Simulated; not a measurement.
# SnPt (model cell, started as wurtzite): following an unstable mode

Which phase does SnPt (model cell, started as wurtzite) fall into along its unstable mode, and how much energy does it gain?

Calculated with an electronic-structure code; DFT LDA, scalar-relativistic, plane waves, PAW.

The structure was built from a prototype and need not be the compound's stable phase.

## (1) Starting point

It takes space group P6_3/mmc (No. 194, hexagonal). Conventional cell: a = 4.553 Å, b = 4.553 Å, c = 5.256 Å, α = 90.00°, β = 90.00°, γ = 120.00°. Pt has 5 Sn at 2.63 Å nearest. Sn has 5 Pt at 2.63 Å nearest. Farther neighbours are not listed.

## (2) The dispersion

The cell comes from relaxations at this level that are not shown. Stability and thermal properties need the whole zone. Linear response on a 2×2×2 q mesh gives force constants as far as a supercell of that size would.

Contents of input.yaml:

```yaml
crystal:
  lattice:
    - [4.5527016667, 3.0308e-06, 0.0]
    - [-2.2763534581, 3.9427537838, 0.0]
    - [0.0, 0.0, 5.2561365379]
  atoms:
    - { symbol: Pt, position: [0.3333333333, 0.6666666667, -0.0625] }
    - { symbol: Pt, position: [0.6666666667, 0.3333333333, 0.4375] }
    - { symbol: Sn, position: [0.3333333333, 0.6666666667, 0.4375] }
    - { symbol: Sn, position: [0.6666666667, 0.3333333333, 0.9375] }
kpoints:
  mp_grid: { grid: [10, 10, 8] }
hamiltonian:
  xc: lda
scf:
  occupations: { method: methfessel_paxton, width: 0.15 }
output:
  eigenvalues: true
phonons:
  method: dfpt
  qmesh: [2, 2, 2]
  temperatures: { t_max: 1000, t_step: 50 }
  qpath:
    path:
      - [[0.0, 0.0, 0.0], [0.5, 0.0, 0.0], [0.33333333, 0.33333333, 0.0], [0.0, 0.0, 0.0], [0.0, 0.0, 0.5], [0.5, 0.0, 0.5], [0.33333333, 0.33333333, 0.5], [0.0, 0.0, 0.5]]
      - [[0.5, 0.0, 0.5], [0.5, 0.0, 0.0]]
      - [[0.33333333, 0.33333333, 0.5], [0.33333333, 0.33333333, 0.0]]
    npoints: 10
```

Started as:

```console
> dft run input.yaml --threads 4 --pin off --max-ram 7168MiB --backend cpu --events-out ev --progress --plain --runs-dir out
```

Numbers of over 12 decimals in the logs are rounded to 6 here.

Output:

```text
Warning: phonons: the dynamical matrix that this run interpolates holds no multipole term above the dipole-dipole one, and a site of this crystal is no centre of inversion, so its interpolated transverse optical and acoustic branches and sound speeds can stay off near Gamma, and the density of states and the thermodynamics with them. What a run solves at a wave vector of phonons.qpoints, Gamma apart, where the deck admits one, is free of this, and under fd what a larger phonons.supercell samples
Engine: dft, aarch64-unknown-linux-gnu
Pseudopotentials: kind: paw
Pseudopotential: Pt, paw, valence charge 18, recommended cutoff 420 eV (normal), Pt.paw
Pseudopotential: Sn, paw, valence charge 14, recommended cutoff 420 eV (normal), Sn.paw
Functional definition: SPW92
  exchange = slater_x
  correlation = pw_c
Crystal: 4 atoms, lattice volume = 94.349 Å³
Basis set: ecut = 420 eV, 1847 PW (Γ), exchange–correlation on 64×64×80 points (8 copies of the dense FFT grid, shifted against one another)
Bands: 39, of which v1, the nominal top of the filled ones, is band 32 counted from 1 (31 counted from 0)
Symmetry: 24 space group operations
k-points: 70 of 800
Non-local potential: Pt, projectors of the file, l = 0: 3, l = 1: 2, l = 2: 2, l = 3: 1
Non-local potential: Sn, projectors of the file, l = 0: 2, l = 1: 2, l = 2: 2, l = 3: 2
PAW form: soft (Blöchl's): semilocal exchange-correlation on the pseudo side does not see the compensation charge
PAW frozen core: Pt, regenerated for the run's functional, and the local potential with it (the file was generated under x = pbe(κ = 0.804, μ = 0.219515), c = pbe(β = 0.066725))
PAW frozen core: Sn, regenerated for the run's functional, and the local potential with it (the file was generated under x = pbe(κ = 0.804, μ = 0.219515), c = pbe(β = 0.066725))
PAW one-centre angular grid: Pt, 590 points (default); XC on 64 Gauss nodes
PAW one-centre angular grid: Sn, 590 points (default); XC on 64 Gauss nodes
Initial density: superposition of atomic densities (neutral atoms: chi_scale 0, normalization atom), corrected by the library's trained network
Initial wavefunctions: pseudopotential atomic-orbital guess
Functional: x = slater, c = lda
SCF iter   1: F=—  HF=-36249.841095 eV  |F-HF|=—  |Δ(HF+E_count)|=         —  Δρ=7.74e-3  dr2=3.83e-2  ethr=1.77e-3  ⟨swp⟩=6.5  Hψ=10823  notcnv=0  defer=4
preconditioner: auto → LDOS  [metal: Δε(μ)=0.019 eV  Ē_g=15.192 eV  σ=0.150 eV  W_gap=0.10  n_scr=22 (ndim 8)  ℏωp=26.5 eV  f_vac=0.091  D(μ)=2.68/eV (n_scr^D=20)  β→1.0]
SCF iter   2: F=—  HF=-36249.834115 eV  |F-HF|=—  |Δ(HF+E_count)|=   6.98e-3  S|Δr|=    0.00e0  Δρ=3.60e-3  dr2=9.17e-3  ethr=5.99e-5  ⟨swp⟩=2.0  Hψ=5274  notcnv=0  defer=63
SCF iter   3: F=—  HF=-36249.828281 eV  |F-HF|=—  |Δ(HF+E_count)|=   5.83e-3  S|Δr|=    0.00e0  Δρ=7.05e-4  dr2=3.10e-4  ethr=1.43e-5  ⟨swp⟩=2.0  Hψ=4222  notcnv=0  defer=63
SCF iter   4: F=—  HF=-36249.828181 eV  |F-HF|=—  |Δ(HF+E_count)|=   1.00e-4  S|Δr|=    0.00e0  Δρ=1.20e-4  dr2=1.42e-5  ethr=4.84e-7  ⟨swp⟩=2.4  Hψ=4043  notcnv=0  defer=63
SCF iter   5: F=—  HF=-36249.828170 eV  |F-HF|=—  |Δ(HF+E_count)|=   1.03e-5  S|Δr|=    0.00e0  Δρ=1.86e-5  dr2=2.19e-7  ethr=2.22e-8  ⟨swp⟩=2.0  Hψ=3566  notcnv=0  defer=63
SCF iter   6: F=—  HF=-36249.828173 eV  |F-HF|=—  |Δ(HF+E_count)|=   2.16e-6  S|Δr|=    0.00e0  Δρ=3.21e-6  dr2=8.58e-9  ethr=3.42e-10  ⟨swp⟩=2.1  Hψ=3689  notcnv=0  defer=63
SCF iter   7: F=—  HF=-36249.828173 eV  |F-HF|=—  |Δ(HF+E_count)|=   1.64e-9  S|Δr|=    0.00e0  Δρ=1.41e-6  dr2=1.77e-9  ethr=1.34e-11  ⟨swp⟩=2.1  Hψ=4621  notcnv=0  defer=63
SCF iter   8: F=—  HF=-36249.828173 eV  |F-HF|=—  |Δ(HF+E_count)|=  3.86e-10  S|Δr|=    0.00e0  Δρ=2.08e-7  dr2=3.62e-11  ethr=2.76e-12  ⟨swp⟩=2.0  Hψ=3400  notcnv=0  defer=63
SCF iter   9: F=-36249.828173 eV  HF=-36249.828173 eV  |F-HF|=7.28e-12  |Δ(HF+E_count)|=  2.18e-11  S|Δr|=    0.00e0  Δρ=1.94e-8  dr2=3.37e-13  ethr=1.00e-12  ⟨swp⟩=10.8  Hψ=13774  notcnv=0
SCF 1 converged in 9 iterations: F = -36249.828173 eV  dr2 = 3.37e-13
  greatest PAW one-centre occupation: 1.000 electrons in one spin orbital (limit 2), on the Pt atom at site 1 (counted from 0), in its partial waves of l = 0
Initial density: read from a saved state, or passed on in memory by an earlier SCF of this step, an earlier step, the calling program or the single point that the run made first
iter 1 solved again at ethr=3.58e-8 eV; its pass at ethr=3.10e-3 eV (dr2=2.29e-5 eV) is discarded
SCF iter   1: F=—  HF=-36249.828174 eV  |F-HF|=—  |Δ(HF+E_count)|=         —  Δρ=2.81e-7  dr2=4.92e-11  ethr=3.58e-8  ⟨swp⟩=4.0  Hψ=18829  notcnv=0
eigensolver tolerance schedule: the retry pair's looser diagonalisation over-reported the residual by 465653.99 of it (diagonalisation noise at an unbounded share of the residual, at the tolerance the schedule requests for it); recorded, not acted on — ethr = c·dr2/N_el stays at c = 1.0e-1
preconditioner: auto → LDOS  [metal: Δε(μ)=0.044 eV  Ē_g=15.247 eV  σ=0.150 eV  W_gap=0.24  n_scr=22 (ndim 8)  ℏωp=26.5 eV  f_vac=0.090  D(μ)=2.62/eV (n_scr^D=20)  β→1.0]
SCF iter   2: F=—  HF=-36249.828173 eV  |F-HF|=—  |Δ(HF+E_count)|=   1.78e-6  S|Δr|=    0.00e0  Δρ=3.58e-7  dr2=8.15e-11  ethr=1.00e-12  ⟨swp⟩=3.7  Hψ=7066  notcnv=0
SCF iter   3: F=—  HF=-36249.828173 eV  |F-HF|=—  |Δ(HF+E_count)|=  2.91e-11  S|Δr|=    0.00e0  Δρ=1.49e-7  dr2=1.13e-11  ethr=1.00e-12  ⟨swp⟩=1.0  Hψ=2730  notcnv=0
SCF iter   4: F=-36249.828173 eV  HF=-36249.828173 eV  |F-HF|=1.46e-11  |Δ(HF+E_count)|=  1.46e-11  S|Δr|=    0.00e0  Δρ=9.58e-8  dr2=5.37e-12  ethr=1.00e-12  ⟨swp⟩=4.4  Hψ=7109  notcnv=0
SCF 2 converged in 4 iterations: F = -36249.828173 eV  dr2 = 5.37e-12
phonons: the bands overlap, so this run is a metal and interpolates without the dipole-dipole term. If the crystal is really an insulator or semiconductor, its LO-TO splitting is missing
NSCF: frozen V_eff on 70 k-points
WARN: eigensolver did not converge (k=27): 1 band(s) unlocked after 20 sweeps at ethr=2.15e-12 eV (storage-precision floor; scheduled 1.00e-12 eV) (lowest unlocked band 38, counted from 0; max residual 4.34e-6 eV among the unlocked bands, 4.34e-6 eV over every band; other slots of this pass that fall short are told together in one closing line; warning suppressed until the next SCF loop or pass starts)
WARN: eigensolver did not converge in 2 slots of this pass, the one above among them; of largest residual over every band (k=28): 1 band(s) unlocked (lowest unlocked band 38, counted from 0; max residual 1.06e-5 eV among the unlocked bands, 1.06e-5 eV over every band); of lowest unlocked band (k=27): band 38
NSCF: frozen V_eff on 260 k-points
DFPT response loops at q = (0, 0, 0) (fractional): preconditioner auto → Kerker (q_TF=auto, 2.557 Å⁻¹) (partly filled bands, converged f_vac=0.090); β = 1.00, the filter's whole step (`scf.mixing.beta` (0.50) is not read by the response loops under this deck's `scf.mixing.preconditioner`; to damp them name `kerker` or `kerker_dos`, under which they read `scf.mixing.beta`, and type it under 1.00, their step now; both keys bind the ground state too); Broyden in place of MSR1
NSCF: frozen V_eff on 520 k-points
DFPT response loops at q = (0, 0, -0.5) (fractional): mixed as the last ones told, above
NSCF: frozen V_eff on 520 k-points
DFPT response loops at q = (0, -0.5, 0) (fractional): mixed as the last ones told, above
NSCF: frozen V_eff on 520 k-points
DFPT response loops at q = (0, -0.5, -0.5) (fractional): mixed as the last ones told, above
SCF converged after 9 iterations
Stability not checked: this state was not tested for a lower state beside it, because cold or Methfessel-Paxton smearing, or corrected tetrahedra, fill the levels in a way that the test cannot read (fill_not_monotonic; see scf.lower_state_search)
Free energy (F): -36249.828173 eV
Harris-Foulkes:  -36249.828173 eV  (|F-HF|=7.28e-12)
Internal energy: -36249.825227 eV  (E = F + TS)
E sigma→0 (E₀):  -36249.827436 eV
Entropy (-TS):   -0.002946 eV (-0.736 meV/atom)
Fermi energy:    12.518347 eV
--- Per-component energies (eV) ---
  E_band       = -754.395981
  E_kinetic    = 1661.836337
  E_local      = -6690.011104  (includes V_loc(G=0)·N_el)
  E_nonlocal   = 361.569658
  E_hartree    = 3014.638514
  E_xc         = -1279.109622
  E_vxc        = -803.497436  (∫ρ·V_xc dr)
  E_paw        = -26353.031367  (= ΣΔE_a)
  E_vpaw       = -1313.570849  (= ΣTr[D̂ρ^β])
  E_aug_tail   = 0.000345  (compensation charges beyond the density's cutoff)
  E_ewald      = -6967.495524
  E_core_change = 1.777535  (= ΣΔE_core)
  E_smearing   = -0.002946  (= −TS)
  E_closure    = 0.000000  (closes the sum)
  Σ components = -36249.828173   (vs F -36249.828173, Δ=0.00e0)
--- Band table (eV; the first three rows and the last of 70) ---
  k-point 0: bands = [... 28 lower, 10.0901, 10.0901, 11.9065, 14.1985, 14.1985, 14.6811, 15.7473, 17.7379, ... 3 higher]
  k-point 1: bands = [... 28 lower, 10.1023, 10.1023, 12.7922, 14.3252, 14.3252, 14.6647, 15.4001, 17.7437, ... 3 higher]
  k-point 2: bands = [... 28 lower, 10.1104, 10.1104, 14.3261, 14.6925, 14.6925, 14.7743, 14.9025, 17.4234, ... 3 higher]
  k-point 69: bands = [... 28 lower, 10.4071, 10.4071, 10.6546, 10.6546, 12.2586, 12.2586, 18.6018, 18.6018, ... 3 higher]
--- Phonons (Γ-DFPT): 4 representative perturbations + reference (Σ response iterations 12) ---
  ASR residual: 5.375e-5 → 0.000e0 eV/Å²; symmetrization residual: 1.316e-4 eV/Å²
  ASR residual per site (eV/Å²): 2.95e-5 2.95e-5 5.38e-5 5.38e-5
  Γ frequencies (cm⁻¹): -73.59 -32.93 -32.93 0.00 0.00 0.00 168.90 168.90 171.43 180.19 180.19 201.64
--- Phonons (arbitrary-q DFPT): 4 irreducible q on the 2×2×2 mesh ---
  q = [0.0000, 0.0000, 0.0000] (star 1, of the zone-centre solve; hermiticity 2.55e-5, symmetrization 4.35e-7): -73.59 -32.93 -32.93 -0.00 -0.00 -0.00 168.90 168.90 171.43 180.19 180.19 201.64
  q = [0.0000, 0.0000, -0.5000] (star 1, 4 solved perturbations in 660 linear systems a pass and spin channel, the states on 260 of 800 k-point pairs; hermiticity 1.53e-5, symmetrization 6.91e-7): -15.76 -15.76 -15.76 -15.76 108.17 108.17 172.43 172.43 175.55 175.55 175.55 175.55
  q = [0.0000, -0.5000, 0.0000] (star 3, 6 solved perturbations in 1350 linear systems a pass and spin channel, the states on 260 of 800 k-point pairs; hermiticity 3.02e-5, symmetrization 1.59e-5): -52.88 -38.35 -20.02 20.50 97.45 99.35 145.05 154.31 155.29 173.43 182.77 191.14
  q = [0.0000, -0.5000, -0.5000] (star 3, 6 solved perturbations in 1350 linear systems a pass and spin channel, the states on 260 of 800 k-point pairs; hermiticity 1.63e-5, symmetrization 4.12e-6): 17.94 17.94 93.26 93.26 105.87 105.87 144.43 144.43 165.61 165.61 178.15 178.15
  sum rule: each row above includes the acoustic sum rule's correction from the zone centre's row sums; it moved no ω² by more than (0.35 cm⁻¹)²
  mesh force constants: q→R imaginary residual 3.50e-17; ASR residual 5.375e-5 → 0.000e0 eV/Å²; symmetrization residual 1.066e-14 eV/Å²
  interpolated dispersion: 93 rows × 12 modes
  density of states and harmonic sums: on the 16×16×12 q-mesh, interpolated from the force constants of a 2×2×2 supercell (no non-analytic term)
  largest difference from the sums on the solved wave vectors: F 3.19e-1 eV, S 4.17e-4 and C_V 9.96e-5 eV/K
  zero-point energy: 0.080680 eV/cell   skipped modes (ω ≤ 0): 291, of them read as no rigid motion or as one in doubt: 288 (1.240e0 modes/cell left out, lowest -73.59 cm⁻¹)   left out of the sums: 1.03e-1 of the cell's modes: C_V's classical limit lies that fraction below 3 k_B per atom; for a crystal, a wire or a layer, F and S can be off by more, and a phonons.interpolated_qmesh denser along its periods is the remedy for the sampling
```

Elapsed: 15 min, on 4 threads of Arm Neoverse N1, shared host; peak memory 2.4 GiB; 52 min of CPU time.

Numbers from this step:

```yaml
volume_per_atom: 23.59 Å³
gap_on_the_k_mesh: 0 eV
sum_rule_residual_before_enforcement: 5.38e-5 eV/Å²
lowest_frequency_on_the_path: -73.59 cm⁻¹
point_group: 6/mmm
highest_frequency_on_the_path_or_at_a_solved_wavevector: 201.6 cm⁻¹
highest_optical_mode_at_the_zone_centre_no_lo_to_term: 201.6 cm⁻¹
lowest_optical_zone_centre_mode: -73.59 cm⁻¹
lowest_mode_on_the_q_mesh_acoustic_modes_at_gamma_apart: -73.59 cm⁻¹
```

Frequencies (cm⁻¹) solved at each irreducible wavevector; negative means imaginary. Frequencies by wavevector, by row:

```csv
q in reciprocal lattice units,star,mode 1,mode 2,mode 3,mode 4,mode 10,mode 11,mode 12
0 0 0,1,-73.6,-32.9,-32.9,0,180.2,180.2,201.6
0 0 -0.5,1,-15.8,-15.8,-15.8,-15.8,175.6,175.6,175.6
0 -0.5 0,3,-52.9,-38.4,-20,20.5,173.4,182.8,191.1
0 -0.5 -0.5,3,17.9,17.9,93.3,93.3,165.6,178.2,178.2
```

Interpolated from a 2×2×2 q mesh. The phonon branches at the labelled points (cm⁻¹):

```
    point  branch 1  branch 2  branch 3  branch 4  branch 9  branch 10  branch 11  branch 12
        Γ       -74       -33       -33         0       171        180        180        202
  halfway       -66       -36        -2        15       171        176        177        198
        M       -53       -38       -20        20       155        173        183        191
  halfway       -49       -26       -22        30       158        175        184        190
        K       -38       -38        23        37       160        177        187        187
  halfway       -63       -31        -8        20       167        177        177        196
        Γ       -74       -33       -33         0       171        180        180        202
  halfway       -28       -28        -4        -4       171        179        179        192
        A       -16       -16       -16       -16       176        176        176        176
  halfway         6         6        60        60       171        171        177        177
        L        18        18        93        93       166        166        178        178
  halfway        26        26        96        96       168        168        178        178
        H        32        32        99        99       169        169        178        178
  halfway        14        14        68        68       170        170        177        177
        A       -16       -16       -16       -16       176        176        176        176
jump to L        18        18        93        93       166        166        178        178
  halfway       -28        24        57        70       159        171        180        186
        M       -53       -38       -20        20       155        173        183        191
jump to H        32        32        99        99       169        169        178        178
  halfway        26        36        64        64       162        174        183        183
        K       -38       -38        23        37       160        177        187        187
```

Symmetry leaves 4 wavevectors to solve. The lowest mode among them, the acoustic zeros apart, lies at Γ and is imaginary, 73.6i cm⁻¹, so the energy falls along it.

## (3) The mode frozen in, largest atomic shift 0 Å

The mode followed lies at Γ with frequency 73.6i cm⁻¹, the softest among the wavevectors solved. At small amplitude the distorted cell has space group no. 164 by a symmetry search on the positions. The undistorted cell that holds it gives the zero of energy on the same k mesh.

input.yaml, the sections that differ from step 2:

```yaml
crystal:
  lattice:
    - [4.5527016667, 3.0308e-06, 0.0]
    - [-2.2763534581, 3.9427537838, 0.0]
    - [0.0, 0.0, 5.2561365379]
  atoms:
    - { symbol: Pt, position: [0.3333333333, 0.6666666667, 0.9375] }
    - { symbol: Pt, position: [0.6666666667, 0.3333333333, 0.4375] }
    - { symbol: Sn, position: [0.3333333333, 0.6666666667, 0.4375] }
    - { symbol: Sn, position: [0.6666666667, 0.3333333333, 0.9375] }
output:
  forces: true
  stress: true
  eigenvalues: true
# kpoints, hamiltonian, scf: as in step 2
# phonons: removed
```

Output:

```text
[...]
Crystal: 4 atoms, lattice volume = 94.349 Å³
Basis set: ecut = 420 eV, 1847 PW (Γ)
Bands: 39, of which v1, the nominal top of the filled ones, is band 32 counted from 1 (31 counted from 0)
Symmetry: 24 space group operations
[...]
k-points: 70 of 800
[...]
k-point 0: bands = [... 28 lower, 10.0901, 10.0901, 11.9065, 14.1985, 14.1985, 14.6811, 15.7473, 17.7379, ... 3 higher]
  k-point 1: bands = [... 28 lower, 10.1024, 10.1024, 12.7922, 14.3253, 14.3253, 14.6647, 15.4001, 17.7437, ... 3 higher]
  k-point 2: bands = [... 28 lower, 10.1104, 10.1104, 14.3261, 14.6925, 14.6925, 14.7743, 14.9025, 17.4234, ... 3 higher]
  k-point 69: bands = [... 28 lower, 10.4071, 10.4071, 10.6546, 10.6546, 12.2586, 12.2586, 18.6018, 18.6018, ... 3 higher]
[key lines of the parts left out:]
SCF converged after 6 iterations
Free energy (F): -36249.828172 eV
Fermi energy:    12.518358 eV
P = ⅓ Tr σ = -0.0005 GPa (-0.005 kbar)
```

Run time: 6.9 s. Hardware: 4 threads; peak memory 0.5 GiB.

Numbers from this step:

* pressure: -4.74e-4 GPa
* energy from the undistorted cell: 0 meV/atom

The run ends at a pressure of 0.00 GPa.

## (4) The mode frozen in, largest atomic shift 0.32 Å

The atoms are moved along the unstable eigenvector, the largest shift by 0.32 Å, with the cell fixed.

input.yaml, the sections that differ from step 3:

```yaml
crystal:
  lattice:
    - [4.5527016667, 3.0308e-06, 0.0]
    - [-2.2763534581, 3.9427537838, 0.0]
    - [0.0, 0.0, 5.2561365379]
  atoms:
    - { symbol: Pt, position: [0.3333333333, 0.6666666667, 0.8796182355] }
    - { symbol: Pt, position: [0.6666666667, 0.3333333333, 0.4953817645] }
    - { symbol: Sn, position: [0.3333333333, 0.6666666667, 0.3766187809] }
    - { symbol: Sn, position: [0.6666666667, 0.3333333333, 0.9983812191] }
# kpoints, hamiltonian, scf, output: as in step 3
```

Output:

```text
[...]
Crystal: 4 atoms, lattice volume = 94.349 Å³
Basis set: ecut = 420 eV, 1847 PW (Γ)
Bands: 39, of which v1, the nominal top of the filled ones, is band 32 counted from 1 (31 counted from 0)
Symmetry: 12 space group operations
[...]
k-points: 94 of 800
[...]
k-point 0: bands = [... 28 lower, 10.3058, 10.5793, 11.4836, 14.0444, 14.0444, 14.1153, 16.6184, 17.1910, ... 3 higher]
  k-point 1: bands = [... 28 lower, 10.3345, 10.3345, 12.6232, 13.9756, 14.1677, 14.1677, 16.1661, 17.2040, ... 3 higher]
  k-point 2: bands = [... 28 lower, 10.3784, 10.3784, 13.6304, 14.4201, 14.5250, 14.5250, 15.7418, 17.1699, ... 3 higher]
  k-point 93: bands = [... 28 lower, 10.4235, 10.5797, 10.7475, 10.7961, 12.0245, 13.1688, 17.7290, 18.3858, ... 3 higher]
[key lines of the parts left out:]
SCF converged after 7 iterations
Free energy (F): -36250.053442 eV
Fermi energy:    12.447899 eV
P = ⅓ Tr σ = -4.2042 GPa (-42.042 kbar)
```

It took 10 s on 4 threads; peak memory 0.54 GiB.

Numbers from this step:

```yaml
pressure: -4.204 GPa
energy_from_the_undistorted_cell: -56.42 meV/atom
```

The energy, extrapolated to zero smearing, is -56.42 meV/atom against the undistorted cell.

The run ends at a pressure of -4.20 GPa, with forces up to 0.15 eV/Å.

## (5) Energy along the mode, all amplitudes (two of the runs are shown above)

An imaginary frequency means negative curvature, so the energy should fall and then rise again as anharmonic terms take over.

Numbers from this step:

| Item | Value |
| --- | --- |
| depth at the lowest point sampled | 56.42 meV/atom |
| largest atomic shift at that point | 0.32 Å |

Energy from the parent against largest atomic shift:

| largest atomic shift (Å) | energy from the parent (meV/atom) |
| --- | --- |
| 0.000 | 0 |
| 0.040 | -2.26 |
| 0.080 | -8.44 |
| 0.140 | -22.8 |
| 0.220 | -43.5 |
| 0.320 | -56.4 |
| 0.450 | -20.3 |
| 0.600 | 114 |

Displacement at unit largest shift by atom:

| atom | x (Å) | y (Å) | z (Å) | size |
| --- | --- | --- | --- | --- |
| Pt1 | 0.00 | 0.00 | -0.95 | 0.95 |
| Pt2 | 0.00 | 0.00 | 0.95 | 0.95 |
| Sn3 | 0.00 | 0.00 | -1.00 | 1.00 |
| Sn4 | 0.00 | 0.00 | 1.00 | 1.00 |

The lowest of the steps tried is at 0.32 Å, 56.4 meV/atom below the parent; the bottom of the well need not coincide with a step.

[end of part 1 of 2]

[Logs are printed without paths, hosts, clocks, repeated set-up lines and the standing remarks that a program may print on its own settings, such as how far it seeks lower states.]

[Hosts, paths, dates, database ids (printed as entryN), source tags and the programs' standing remarks are cut or masked in the printed files.]
